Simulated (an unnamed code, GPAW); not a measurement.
# Cutoff, mesh and smearing for a 6-layer slab of Sc(0001)

How do cutoff, mesh, smearing and the dipole layer change the work function of a 6-layer slab of Sc(0001)?

Main program and level: GPAW 26.7.0 and the unnamed code; unnamed-code plane waves; slab in vacuum with a dipole correction, relaxation, in the first sound run; inputs show where later runs differ.

### 1. The structure

The cell holds 6 atoms: 6 Sc. Cell: a = 3.310 Å, b = 3.310 Å, c = 29.190 Å, α = 90.0°, β = 90.0°, γ = 60.0°. Vacuum lies along c.

### 2. Relaxation

Forces are removed first; all later runs use this geometry. The lowest 3 atoms are held at bulk positions and keep their forces.

input.yaml

```yaml
crystal:
  lattice:
    - [3.31, 0.0, 0.0]
    - [1.655, 2.8665440865, 0.0]
    - [0.0, 0.0, 29.19035]
  atoms:
    - { symbol: Sc, position: [0.6666666667, 0.6666666667, 0.274063175] }
    - { symbol: Sc, position: [0.0, 0.0, 0.364437905] }
    - { symbol: Sc, position: [0.6666666667, 0.6666666667, 0.454812635] }
    - { symbol: Sc, position: [0.0, 0.0, 0.545187365] }
    - { symbol: Sc, position: [0.6666666667, 0.6666666667, 0.635562095] }
    - { symbol: Sc, position: [0.0, 0.0, 0.725936825] }
kpoints:
  mp_grid: { grid: [11, 11, 1] }
hamiltonian:
  xc: pbe
scf:
  occupations: { method: fermi_dirac, width: 0.1 }
efield:
  axis: 3
  dipole_correction: true
  ramp_width: 0.05
relax:
  f_tol: 0.02
  max_steps: 60
  constraints: [{ sites: [0, 1, 2] }]
output:
  write_potential: true
  write_density: true
  volumetric_format: npy
```

Launch:

```
dft run input.yaml --threads 4 --pin off --max-ram 8192MiB --backend cpu --events-out ev --progress --plain --runs-dir out
```

Numbers of over 12 decimals in the logs are rounded to 6 here.

The program printed:

```text
Engine: dft, aarch64-unknown-linux-gnu
Pseudopotentials: kind: paw
Pseudopotential: Sc, paw, valence charge 11, recommended cutoff 420 eV (normal), Sc.paw
Functional definition: PBE
  parameter kappa = 0.804
  parameter beta = 0.066725
  exchange = pbe_x(kappa = kappa, mu = beta*pi^2/3)
  correlation = pbe_c(beta = beta)
Crystal: 6 atoms, lattice volume = 276.966 Å³
Basis set: ecut = 420 eV, 5521 PW (Γ), exchange–correlation on 48×48×400 points (8 copies of the dense FFT grid, shifted against one another)
Bands: 40, of which v1, the nominal top of the filled ones, is band 33 counted from 1 (32 counted from 0)
Symmetry: 6 space group operations
k-points: 16 of 121 (time reversal used)
Non-local potential: Sc, projectors of the file, l = 0: 3, l = 1: 2, l = 2: 3, l = 3: 1
PAW form: soft (Blöchl's): semilocal exchange-correlation on the pseudo side does not see the compensation charge
PAW one-centre angular grid: Sc, 590 points (default); XC on 64 Gauss nodes
Initial density: superposition of atomic densities (neutral atoms: chi_scale 0, normalization atom), corrected by the library's trained network
Initial wavefunctions: pseudopotential atomic-orbital guess
Functional: x = pbe(κ = 0.804, μ = 0.219515), c = pbe(β = 0.066725)
SCF iter   1: F=—  HF=-12813.548048 eV  |F-HF|=—  |Δ(HF+E_count)|=         —  Δρ=2.53e-3  dr2=1.14e-1  ethr=1.77e-3  p=-0.000 e·Å  D=-3.25e-14 V/Å  ΔV_dip=0.00 eV  dr2_dipole=4.49e-6  V_vac-E_F(+/−)=3.51/3.51 eV  ⟨swp⟩=7.8  Hψ=6293  notcnv=0
efield: sawtooth ramp at fractional position 0.9750 (placed from the atoms, in the widest stretch of the axis that holds none; the zero of the levels goes with the place), width 0.0500; the density the first Hamiltonian is built on has a dipole p = -0.000 e·Å; the dipole correction subtracts the counter field D = -3.25e-14 V/Å, which shifts the + side's vacuum level by +0.00 eV against the − side's; the planar-averaged density in the ramp window peaks in size at 6.3e-5 e/Å³
automatic band count: the SCF goes on with 47 bands, as 40 were too few: the levels above may hold too much charge
preconditioner: auto → LDOS  [metal: Δε(μ)=0.010 eV  Ē_g=2.459 eV  σ=0.100 eV  W_gap=0.03  n_scr=18 (ndim 8)  ℏωp=9.5 eV  f_vac=0.401  D(μ)=13.93/eV (n_scr^D=142)  β→1.0]
SCF iter   2: F=—  HF=-12813.546844 eV  |F-HF|=—  |Δ(HF+E_count)|=   1.20e-3  Δρ=1.11e-3  dr2=7.19e-3  ethr=1.72e-4  p=-0.000 e·Å  D=-6.64e-7 V/Å  ΔV_dip=0.00 eV  dr2_dipole=4.32e-6  V_vac-E_F(+/−)=3.59/3.59 eV  ⟨swp⟩=1.6  Hψ=899  notcnv=0
SCF iter   3: F=—  HF=-12813.546502 eV  |F-HF|=—  |Δ(HF+E_count)|=   3.42e-4  Δρ=2.84e-4  dr2=4.41e-4  ethr=1.09e-5  p=-0.000 e·Å  D=-1.51e-6 V/Å  ΔV_dip=0.00 eV  dr2_dipole=2.39e-7  V_vac-E_F(+/−)=3.61/3.61 eV  ⟨swp⟩=2.2  Hψ=948  notcnv=0
SCF iter   4: F=—  HF=-12813.546531 eV  |F-HF|=—  |Δ(HF+E_count)|=   2.85e-5  Δρ=1.77e-4  dr2=1.49e-4  ethr=6.68e-7  p=-0.000 e·Å  D=-3.01e-6 V/Å  ΔV_dip=0.00 eV  dr2_dipole=1.28e-8  V_vac-E_F(+/−)=3.63/3.63 eV  ⟨swp⟩=2.1  Hψ=1217  notcnv=0
SCF iter   5: F=—  HF=-12813.546512 eV  |F-HF|=—  |Δ(HF+E_count)|=   1.89e-5  Δρ=4.33e-5  dr2=1.39e-5  ethr=2.25e-7  p=-0.000 e·Å  D=-1.42e-6 V/Å  ΔV_dip=0.00 eV  dr2_dipole=8.08e-9  V_vac-E_F(+/−)=3.64/3.64 eV  ⟨swp⟩=2.0  Hψ=1190  notcnv=0
SCF iter   6: F=-12813.546513 eV  HF=-12813.546513 eV  |F-HF|=3.44e-7  |Δ(HF+E_count)|=   1.04e-6  Δρ=1.38e-5  dr2=2.18e-6  ethr=1.52e-8  p=-0.000 e·Å  D=-6.89e-7 V/Å  ΔV_dip=0.00 eV  dr2_dipole=3.71e-11  V_vac-E_F(+/−)=3.64/3.64 eV  ⟨swp⟩=11.1  Hψ=5436  notcnv=0
SCF 1 converged in 6 iterations: F = -12813.546513 eV  dr2 = 2.18e-6
  Residual-converged pass: ⟨swp⟩=1.0  Hψ=816  notcnv=0  max |occ|·‖R‖ = 7.1e-9 eV (tolerance 1.0e-8 eV)  dr2=2.18e-6  dr2_onsite=1.13e-8  max |Δocc| = 2.1e-10
  greatest PAW one-centre occupation: 0.998 electrons in one spin orbital (limit 2), on the Sc atom at site 3 (counted from 0), in its partial waves of l = 0
relax step   1: F+E_penalty+E_count = -12813.54651263 eV  Δ(F+E_penalty+E_count) = +0.000e0 eV  max|allowed force component| = 2.478e-1 eV/Å  Δτ_max = 0.0000 Å  (6 SCF iters, dr2 threshold 1.00e-5 eV, accepted)
Bands: 47, of which v1, the nominal top of the filled ones, is band 33 counted from 1 (32 counted from 0)
Initial density: handed on by an earlier stage of this run
Initial wavefunctions: those handed on with the density
SCF iter   1: F=—  HF=-12813.621492 eV  |F-HF|=—  |Δ(HF+E_count)|=         —  Δρ=6.50e-3  dr2=2.31e0  ethr=3.10e-3  p=-0.000 e·Å  D=-6.88e-7 V/Å  ΔV_dip=0.00 eV  dr2_dipole=1.00e-1  V_vac-E_F(+/−)=3.68/3.68 eV  ⟨swp⟩=4.0  Hψ=1786  notcnv=0
efield: sawtooth ramp at fractional position 0.9750 (handed on by an earlier solve), width 0.0500; the density the first Hamiltonian is built on has a dipole p = -0.000 e·Å; the dipole correction subtracts the counter field D = -6.88e-7 V/Å, which shifts the + side's vacuum level by +0.00 eV against the − side's; the planar-averaged density in the ramp window peaks in size at 1.9e-6 e/Å³
preconditioner: auto → LDOS  [metal: Δε(μ)=0.022 eV  Ē_g=2.493 eV  σ=0.100 eV  W_gap=0.05  n_scr=18 (ndim 8)  ℏωp=9.5 eV  f_vac=0.412  D(μ)=13.03/eV (n_scr^D=128)  β→1.0]
SCF iter   2: F=—  HF=-12813.576572 eV  |F-HF|=—  |Δ(HF+E_count)|=   4.49e-2  Δρ=3.21e-3  dr2=9.43e-1  ethr=3.10e-3  p=0.015 e·Å  D=9.88e-3 V/Å  ΔV_dip=-0.29 eV  dr2_dipole=8.93e-1  V_vac-E_F(+/−)=3.38/3.66 eV  ⟨swp⟩=2.3  Hψ=1006  notcnv=0
SCF iter   3: F=—  HF=-12813.567108 eV  |F-HF|=—  |Δ(HF+E_count)|=   9.46e-3  Δρ=1.27e-3  dr2=1.19e-1  ethr=1.43e-3  p=0.006 e·Å  D=4.03e-3 V/Å  ΔV_dip=-0.12 eV  dr2_dipole=5.04e-2  V_vac-E_F(+/−)=3.53/3.65 eV  ⟨swp⟩=2.1  Hψ=856  notcnv=0
SCF iter   4: F=—  HF=-12813.567107 eV  |F-HF|=—  |Δ(HF+E_count)|=   7.80e-7  Δρ=7.68e-4  dr2=1.42e-2  ethr=1.80e-4  p=0.005 e·Å  D=3.16e-3 V/Å  ΔV_dip=-0.09 eV  dr2_dipole=4.47e-3  V_vac-E_F(+/−)=3.55/3.64 eV  ⟨swp⟩=1.1  Hψ=754  notcnv=0
SCF iter   5: F=—  HF=-12813.566334 eV  |F-HF|=—  |Δ(HF+E_count)|=   7.73e-4  Δρ=1.93e-4  dr2=2.05e-3  ethr=2.15e-5  p=0.004 e·Å  D=2.67e-3 V/Å  ΔV_dip=-0.08 eV  dr2_dipole=1.29e-3  V_vac-E_F(+/−)=3.57/3.64 eV  ⟨swp⟩=1.9  Hψ=780  notcnv=0
SCF iter   6: F=—  HF=-12813.566062 eV  |F-HF|=—  |Δ(HF+E_count)|=   2.72e-4  Δρ=1.00e-4  dr2=8.57e-5  ethr=3.10e-6  p=0.003 e·Å  D=2.28e-3 V/Å  ΔV_dip=-0.07 eV  dr2_dipole=2.14e-5  V_vac-E_F(+/−)=3.58/3.65 eV  ⟨swp⟩=1.8  Hψ=829  notcnv=0
SCF iter   7: F=—  HF=-12813.566057 eV  |F-HF|=—  |Δ(HF+E_count)|=   4.46e-6  Δρ=2.67e-5  dr2=1.53e-5  ethr=1.30e-7  p=0.003 e·Å  D=2.07e-3 V/Å  ΔV_dip=-0.06 eV  dr2_dipole=5.02e-6  V_vac-E_F(+/−)=3.59/3.65 eV  ⟨swp⟩=2.1  Hψ=1187  notcnv=0
SCF iter   8: F=-12813.566056 eV  HF=-12813.566057 eV  |F-HF|=1.31e-6  |Δ(HF+E_count)|=   1.86e-7  Δρ=9.79e-6  dr2=1.55e-6  ethr=5.81e-9  p=0.003 e·Å  D=1.93e-3 V/Å  ΔV_dip=-0.06 eV  dr2_dipole=2.27e-7  V_vac-E_F(+/−)=3.59/3.65 eV  ⟨swp⟩=10.9  Hψ=5414  notcnv=0
SCF 2 converged in 8 iterations: F = -12813.566056 eV  dr2 = 1.55e-6
relax step   2: F+E_penalty+E_count = -12813.56605612 eV  Δ(F+E_penalty+E_count) = -1.954e-2 eV  max|allowed force component| = 5.816e-3 eV/Å  Δτ_max = 0.1981 Å  (8 SCF iters, dr2 threshold 3.84e-6 eV, accepted)
iter 1 solved again at ethr=2.30e-9 eV; its pass at ethr=3.10e-3 eV (dr2=1.52e-6 eV) is discarded
SCF iter   1: F=—  HF=-12813.566088 eV  |F-HF|=—  |Δ(HF+E_count)|=         —  Δρ=9.77e-6  dr2=1.52e-6  ethr=2.30e-9  p=0.003 e·Å  D=1.93e-3 V/Å  ΔV_dip=-0.06 eV  dr2_dipole=2.07e-7  V_vac-E_F(+/−)=3.59/3.65 eV  ⟨swp⟩=1.0  Hψ=1894  notcnv=0
efield: sawtooth ramp at fractional position 0.9750 (handed on by an earlier solve), width 0.0500; the density the first Hamiltonian is built on has a dipole p = 0.003 e·Å; the dipole correction subtracts the counter field D = 1.93e-3 V/Å, which shifts the + side's vacuum level by -0.06 eV against the − side's; the planar-averaged density in the ramp window peaks in size at 1.9e-6 e/Å³
preconditioner: auto → LDOS  [metal: Δε(μ)=0.010 eV  Ē_g=2.482 eV  σ=0.100 eV  W_gap=0.03  n_scr=18 (ndim 8)  ℏωp=9.5 eV  f_vac=0.409  D(μ)=14.11/eV (n_scr^D=142)  β→1.0]
SCF iter   2: F=—  HF=-12813.566058 eV  |F-HF|=—  |Δ(HF+E_count)|=   3.06e-5  Δρ=7.59e-6  dr2=1.18e-6  ethr=2.30e-9  p=0.003 e·Å  D=1.89e-3 V/Å  ΔV_dip=-0.06 eV  dr2_dipole=5.08e-7  V_vac-E_F(+/−)=3.59/3.65 eV  ⟨swp⟩=2.9  Hψ=1296  notcnv=0
SCF iter   3: F=—  HF=-12813.566058 eV  |F-HF|=—  |Δ(HF+E_count)|=   1.94e-8  Δρ=2.35e-6  dr2=1.48e-7  ethr=1.78e-9  p=0.003 e·Å  D=1.87e-3 V/Å  ΔV_dip=-0.05 eV  dr2_dipole=4.01e-8  V_vac-E_F(+/−)=3.59/3.65 eV  ⟨swp⟩=1.0  Hψ=752  notcnv=0
SCF iter   4: F=-12813.566058 eV  HF=-12813.566058 eV  |F-HF|=1.24e-8  |Δ(HF+E_count)|=   1.75e-8  Δρ=1.38e-6  dr2=1.38e-8  ethr=1.52e-10  p=0.003 e·Å  D=1.84e-3 V/Å  ΔV_dip=-0.05 eV  dr2_dipole=1.67e-9  V_vac-E_F(+/−)=3.59/3.65 eV  ⟨swp⟩=8.7  Hψ=4092  notcnv=0
SCF 3 converged in 4 iterations: F = -12813.566058 eV  dr2 = 1.38e-8
relax step   3: F+E_penalty+E_count = -12813.56605756 eV  Δ(F+E_penalty+E_count) = -1.438e-6 eV  max|allowed force component| = 6.044e-3 eV/Å  Δτ_max = 0.0000 Å  (4 SCF iters, accepted)
NSCF: frozen V_eff on 16 k-points
the band table was solved once a step of the walk had ended and its energy, with any forces and stress, was formed, with the checks that follow a solve (3449 applications of the Hamiltonian). They found nothing against the state; the energy, forces and stress were not computed again (output.eigenvalues in the input reference)
WARN: The output density's exchange-correlation potential varies sharply where the density is thin. Do not read a vacuum level from v_tot or v_xc, or from such a field of the output density. On a cell that repeats whose density bears no net charge and no dipole along the vacuum's axis use v_es (v_loc + v_h of the components); under efield.dipole_correction with no amplitude use v_es + v_field, which holds any externa [...]
SCF converged after 4 iterations
Free energy (F): -12813.566058 eV
Harris-Foulkes:  -12813.566058 eV  (|F-HF|=1.24e-8)
Internal energy: -12813.116734 eV  (E = F + TS)
E sigma→0 (E₀):  -12813.341396 eV
Entropy (-TS):   -0.449323 eV (-74.887 meV/atom)
Fermi energy:    3.401869 eV
Dipole field:    D = 0.001889 V/Å  (p = 0.002891 e·Å, saw-weighted, corrected)
Work function:   Φ+ = 3.5932 eV   Φ− = 3.6483 eV
Levels:          The Fermi level and band energies are counted from a zero that moves with the ramp; work functions are not
--- Per-component energies (eV) ---
  E_band       = -1404.394017
  E_kinetic    = 1559.196798
  E_local      = -49789.912814  (includes V_loc(G=0)·N_el)
  E_nonlocal   = 500.691780
  E_hartree    = 23895.958038
  E_xc         = -622.133944
  E_vxc        = -769.704438  (∫ρ·V_xc dr)
  E_paw        = -5733.095315  (= ΣΔE_a)
  E_vpaw       = -696.582099  (= ΣTr[D̂ρ^β])
  E_aug_tail   = 0.000063  (compensation charges beyond the density's cutoff)
  E_efield     = 0.000003  (sawtooth field / dipole correction)
  E_vefield    = 0.006490  (∫n·V_field dr)
  E_ewald      = 17376.178657
  E_smearing   = -0.449323  (= −TS)
  E_closure    = 0.000000  (closes the sum)
  Σ components = -12813.566058   (vs F -12813.566058, Δ=0.00e0)
--- Forces (eV/Å), atoms counted from 1 ---
  atom   1  Sc    -0.00000000    -0.00000000     0.24696625
  atom   2  Sc     0.00000000     0.00000000    -0.18424234
  atom   3  Sc     0.00000000    -0.00000000    -0.06254154
  atom   4  Sc     0.00000000     0.00000000    -0.00373995
  atom   5  Sc    -0.00000000    -0.00000000     0.00604353
  atom   6  Sc    -0.00000000     0.00000000    -0.00251491
  max |Σ_I F_I| component: 2.90e-5 eV/Å
--- Band table (eV; the first three rows and the last of 16) ---
  k-point 0: bands = [... 29 lower, 1.5462, 3.4883, 3.4957, 3.8830, 4.0499, 4.4167, 4.7684, 4.7684, ... 10 higher]
  k-point 1: bands = [... 29 lower, 1.6992, 3.5016, 3.5183, 3.7638, 3.9524, 4.3604, 4.5957, 4.6188, ... 10 higher]
  k-point 2: bands = [... 29 lower, 2.1051, 3.4074, 3.4843, 3.5420, 3.8029, 4.1993, 4.2130, 4.2490, ... 10 higher]
  k-point 15: bands = [... 29 lower, 2.8287, 2.9591, 3.0472, 3.1413, 3.3522, 3.4714, 3.7224, 3.8325, ... 10 higher]
--- Relaxed structure (3 steps of the walk, 3 accepted, 0 SCFs on fresh bases) ---
  F+E_penalty+E_count = -12813.56605756 eV   max|allowed force component| = 6.044e-3 eV/Å
  atoms:
    - { symbol: Sc, position: [0.666667, 0.666667, 0.274063175] }
    - { symbol: Sc, position: [0.0, 0.0, 0.364438] }
    - { symbol: Sc, position: [0.666667, 0.666667, 0.454813] }
    - { symbol: Sc, position: [2.748282683891491e-19, -5.496565367782976e-19, 0.543729] }
    - { symbol: Sc, position: [0.666667, 0.666667, 0.633115] }
    - { symbol: Sc, position: [1.279051193643654e-18, -2.558102387287308e-18, 0.719149] }
```

Wall time 31 s (4 threads of Arm Neoverse N1, shared host); peak memory 0.68 GiB.

Step by step:

```csv
step,energy less that of the first step (eV),largest force component (eV/Å)
1,0.0000,0.2478
2,-0.0195,0.0058
3,-0.0195,0.0060
```

The run keeps the 6 symmetry operations that it works with, so distortions that break them were not tested.

The atoms that moved most (Å):

```csv
atom,dx,dy,dz,length
Sc6,0.000,0.000,-0.198,0.198
Sc5,0.000,0.000,-0.071,0.071
Sc4,0.000,0.000,-0.043,0.043
```

Final coordinates:

```
Sc
1.0
     3.31000    0.00000    0.00000
     1.65500    2.86654    0.00000
     0.00000    0.00000   29.19035
Sc
6
Direct
  0.66667 0.66667 0.27406
  0.00000 0.00000 0.36444
  0.66667 0.66667 0.45481
  0.00000 0.00000 0.54373
  0.66667 0.66667 0.63312
  0.00000 0.00000 0.71915
```

Numbers from this step:

* free energy: -12813.5661 eV
* smearing term TS: 0.4493 eV
* symmetry operations: 6
* upper work function: 3.593 eV
* lower work function: 3.648 eV
* dipole along the normal: 0.002891 e·Å
* dipole field: 0.001889 V/Å
* vacuum level above: 6.995 eV
* vacuum level below: 7.050 eV

The electrostatic potential energy of an electron (with the applied field's), less the Fermi level, planar mean oscillates, so the rows of the table below give means over windows of 2.63 Å about each position, cut where the curve ends. Its maxima inside the range that stand out by 2 % of the span (Å: eV): 9.3: 0.930, 12.0: 0.783, 14.6: 0.632, 17.2: 0.619, 19.7: 0.406. Its minima: 8.0: -13.3, 10.7: -13.0, 13.3: -13.0, 15.9: -13.0, 18.5: -12.8, 21.0: -13.3.

The electrostatic potential energy of an electron (with the applied field's), less the Fermi level, planar mean by z; means over each step:

```csv
z (Å),"electrostatic potential energy of an electron (with the applied field's), less the Fermi level, planar mean (eV)"
1.31,3.64
3.94,3.62
6.57,-0.920
9.21,-5.19
11.83,-5.21
14.46,-5.45
17.09,-5.37
19.73,-5.88
22.36,-1.35
24.98,3.56
27.61,3.60
```

The valence density, planar mean oscillates, so the rows of the table below give means over windows of 2.63 Å about each position, cut where the curve ends. Its maxima inside the range that stand out by 2 % of the span (Å: e/Å³): 8.0: 1.01, 10.7: 1.01, 13.3: 1.01, 15.9: 1.01, 18.5: 1.01, 21.0: 1.02. Its minima: 9.3: 0.117, 12.0: 0.115, 14.6: 0.119, 17.2: 0.117, 19.7: 0.129.

Valence density, planar mean against z; means over each step:

z (Å), valence density, planar mean (e/Å³) and a bar:
```
     1.31       0.00 
     3.94       0.00 
     6.57       0.18 ###########
     9.21       0.44 ###########################
    11.83       0.44 ###########################
    14.46       0.45 ############################
    17.09       0.45 ############################
    19.73       0.49 ##############################
    22.36       0.20 ############
    24.98       0.00 
    27.61       0.00
```

The relaxation lowered the energy of the cell by 0.0195 eV.

(Continued in part 2 of 3.)

[Logs are printed without paths, hosts, clocks, repeated set-up lines and the standing remarks that a program may print on its own settings, such as how far it seeks lower states.]

[Hosts, paths, dates, database ids (printed as entryN), source tags and the programs' standing remarks are cut or masked in the printed files.]
